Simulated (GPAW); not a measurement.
# Screening of a field by TiGe2N4 monolayer, part 2 of 2

How does TiGe2N4 monolayer screen a perpendicular field?

GPAW 26.7.0; GPAW, PAW setups; layer in a repeated cell with vacuum, relaxation of atoms and in-plane cell (the session's first sound run).

So far. Step 5 (In a field): The dipole is now -0.0368 e Å, against 0.0014 in the run without a field.

### Step 8. In a field (continued)

The electrostatic potential energy of an electron (without an applied field's), less the Fermi level, planar mean oscillates, so the rows of the table below give means over windows of 1.13 Å about each position, cut where the curve ends. Its maxima inside the range that stand out by 2 % of the span (Å: eV): 10.8: 1.48, 12.0: -6.46, 13.5: -6.60, 14.6: 1.12. Its minima: 9.6: -21.9, 11.6: -11.1, 12.7: -19.0, 13.8: -11.4, 15.8: -22.4.

Table of electrostatic potential energy of an electron (without an applied field's), less the Fermi level, planar mean by z; means over each step:

z (Å), electrostatic potential energy of an electron (without an applied field's), less the Fermi level, planar mean (eV) and a bar from the least value:
```
     0.56        6.7 ##############################
     1.69        6.8 ##############################
     2.82        6.8 ##############################
     3.95        6.8 ##############################
     5.08        6.8 ##############################
     6.21        6.8 ##############################
     7.34        6.5 ##############################
     8.47       -2.1 ###################
     9.60      -18.0 
    10.73       -1.3 ####################
    11.86       -9.1 ###########
    12.99      -13.2 ######
    14.12       -4.7 ################
    15.25      -10.1 ##########
    16.38      -14.4 ####
    17.52        4.5 ###########################
    18.64        5.9 #############################
    19.77        5.9 #############################
    20.90        6.0 #############################
    22.04        6.0 #############################
    23.16        6.0 #############################
    24.29        6.0 #############################
```

The dipole is now 0.0368 e Å, against 0.0014 in the run without a field.

### Step 9. Field on

The input, run.py:

```python
import json
import numpy as np
from ase import Atoms
from gpaw import GPAW, PW
from gpaw.external import ConstantElectricField

slab = Atoms(
    ['N', 'Ge', 'N', 'Ti', 'N', 'Ge', 'N'],
    positions=[
        [-0.00000, -0.00000, 9.00000],
        [-0.00000, 1.74483, 9.65436],
        [-0.00000, 1.74483, 11.54687],
        [0.00000, -0.00000, 12.70335],
        [-0.00000, 1.74483, 13.85982],
        [-0.00000, 1.74483, 15.75232],
        [-0.00000, -0.00000, 16.40670]],
    cell=[[3.02213, 0.0, 0.0], [-1.51106, 2.61724, 0.0], [0.0, 0.0, 25.4067]],
    pbc=[True, True, False])

slab.calc = GPAW(mode=PW(500), xc='PBE', kpts={'size': (12, 12, 1), 'gamma': True},
                 occupations={'name': 'fermi-dirac', 'width': 0.05}, nbands='200%',
                 convergence={'density': 1e-05}, maxiter=200,
                 poissonsolver={'dipolelayer': 'xy'},
                 external=ConstantElectricField(0.2, [0, 0, 1]),
                 symmetry={'tolerance': 1e-3}, txt='slab.txt')
result = {}
energy = slab.get_potential_energy()
fermi = slab.calc.get_fermi_level()
v = slab.calc.get_electrostatic_potential().mean((0, 1)) - fermi
n = slab.calc.get_pseudo_density().mean((0, 1))
L = slab.cell[2, 2]
z = np.arange(len(v)) * L / len(v)
low, high = slab.positions[:, 2].min(), slab.positions[:, 2].max()
below, above = np.interp([low - 6.8, high + 6.8], z, v)
slopes = [np.interp(x, z, np.gradient(v, z)) for x in (low - 6.8, high + 6.8)]
eps = np.array([[slab.calc.get_eigenvalues(k, s) for k in range(len(slab.calc.get_ibz_k_points()))]
                for s in range(slab.calc.get_number_of_spins())]) - fermi
top, bottom = eps[eps < 0].max(), eps[eps > 0].min()
dipole = slab.get_dipole_moment()[2]
print(f'energy {energy:.4f} eV, Fermi level {fermi:.4f} eV, dipole {dipole:.5f} e A')
print(f'potential 6.8 A off the faces, from the Fermi level: lower {below:.4f} eV, upper {above:.4f} eV')
print(f'slope of the potential there: lower {slopes[0]:.5f}, upper {slopes[1]:.5f} eV/A')
print(f'nearest levels on the mesh: {top:.4f} and {bottom:.4f} eV')
print('magnetic moment', round(slab.get_magnetic_moment(), 3))
result.update(energy=energy, fermi=fermi, dipole=dipole, below=below, above=above, slopes=slopes, edges=[top, bottom],
              z=z.tolist(), v=v.tolist(), n=n.tolist(), positions=slab.positions.tolist(),
              forces=slab.get_forces(apply_constraint=False).tolist(), moments=slab.get_magnetic_moments().tolist())
json.dump(result, open('result.json', 'w'))
```

Command:

```console
OMP_NUM_THREADS=1 OPENBLAS_NUM_THREADS=1 python run.py
```

The job ended after 4.5 min (1 thread of Arm Neoverse V1, shared host; peak memory 0.63 GiB).

The electrostatic potential energy of an electron (without an applied field's), less the Fermi level, planar mean oscillates, so the rows of the table below give means over windows of 1.13 Å about each position, cut where the curve ends. Its maxima inside the range that stand out by 2 % of the span (Å: eV): 0.6: 7.22, 10.8: 1.66, 12.0: -6.39, 13.5: -6.67, 14.6: 0.947. Its minima: 9.6: -21.6, 11.6: -11.0, 12.7: -19.0, 13.8: -11.5, 15.8: -22.7.

Electrostatic potential energy of an electron (without an applied field's), less the Fermi level, planar mean against z; means over each step:

| z (Å) | electrostatic potential energy of an electron (without an applied field's), less the Fermi level, planar mean (eV) |
| --- | --- |
| 0.56 | 7.08 |
| 1.69 | 7.22 |
| 2.82 | 7.22 |
| 3.95 | 7.22 |
| 5.08 | 7.21 |
| 6.21 | 7.20 |
| 7.34 | 6.96 |
| 8.47 | -1.77 |
| 9.60 | -17.7 |
| 10.73 | -1.09 |
| 11.86 | -8.97 |
| 12.99 | -13.2 |
| 14.12 | -4.87 |
| 15.25 | -10.3 |
| 16.38 | -14.7 |
| 17.52 | 4.11 |
| 18.64 | 5.49 |
| 19.77 | 5.53 |
| 20.90 | 5.53 |
| 22.04 | 5.53 |
| 23.16 | 5.53 |
| 24.29 | 5.54 |

The dipole is now 0.0736 e Å, against 0.0014 in the run without a field.

### Step 10. Field on

run.py: that of step 9 with these lines changed.

```diff
@@ -23,3 +23,3 @@
                  poissonsolver={'dipolelayer': 'xy'},
-                 external=ConstantElectricField(0.2, [0, 0, 1]),
+                 external=ConstantElectricField(0.3, [0, 0, 1]),
                  symmetry={'tolerance': 1e-3}, txt='slab.txt')
```

It took 4.5 min on 1 thread; peak memory 0.63 GiB.

The dipole is now 0.110 e Å, against 0.0014 in the run without a field.

### Step 11. The series

The members are put on one axis.

This step: induced dipole against applied field (GPAW 26.7.0).

The dipole along the normal by field:

| field (V/Å) | dipole along the normal (e·Å) |
| --- | --- |
| -0.200 | -0.0736 |
| -0.100 | -0.0368 |
| -0.050 | -0.0184 |
| 0.000 | 0.00142 |
| 0.050 | 0.0184 |
| 0.100 | 0.0368 |
| 0.200 | 0.0736 |
| 0.300 | 0.110 |

### Step 12. What came out

```yaml
work_function_both_faces_fermi_level_placed_in_the_gap_by_the_smearing: 6.38 eV
ionisation_energy_from_the_upper_face_highest_filled_level_on_the_mesh: 7.03 eV
electron_affinity_from_the_upper_face_lowest_empty_kohn_sham_level_on_the_mesh: 5.68 eV
dipole_along_the_normal: 0.0014 e Å, near the numerical noise
induced_dipole_per_field: 0.368 e Å per V/Å
out_of_plane_polarisability_per_area_alpha_eps_0_a: 8.42 Å
```

What this shows: The field induces 0.368 e Å per V/Å, a polarisable thickness α/(ε0 A) of 8.42 Å beside 7.41 Å between the outermost nuclei. A perfect conductor would give the distance between its two image planes; a dielectric of thickness t gives t(1 - 1/ε). The levels nearest the Fermi level on the mesh lie 1.34 eV apart, so the slab is gapped there: the smearing puts the Fermi level inside the gap, and from either face the ionisation energy is the work function plus 0.65 eV. Both are Kohn-Sham levels on the mesh, and semilocal gaps are too small, so the affinity tends to come out too large and the ionisation energy too small. The induced dipole is linear in the field over this range. The small printed dipole stands for a step of -32 meV from the lower to the upper face, and the probes find 4.1 meV; values this small are near the numerical noise of both. The layer's cell and atoms come from the relaxation; spin-orbit coupling and temperature are left out.

[Logs are printed without paths, hosts, clocks, repeated set-up lines and the standing remarks that a program may print on its own settings, such as how far it seeks lower states.]

[Hosts, paths, dates, database ids (printed as entryN), source tags and the programs' standing remarks are cut or masked in the printed files.]
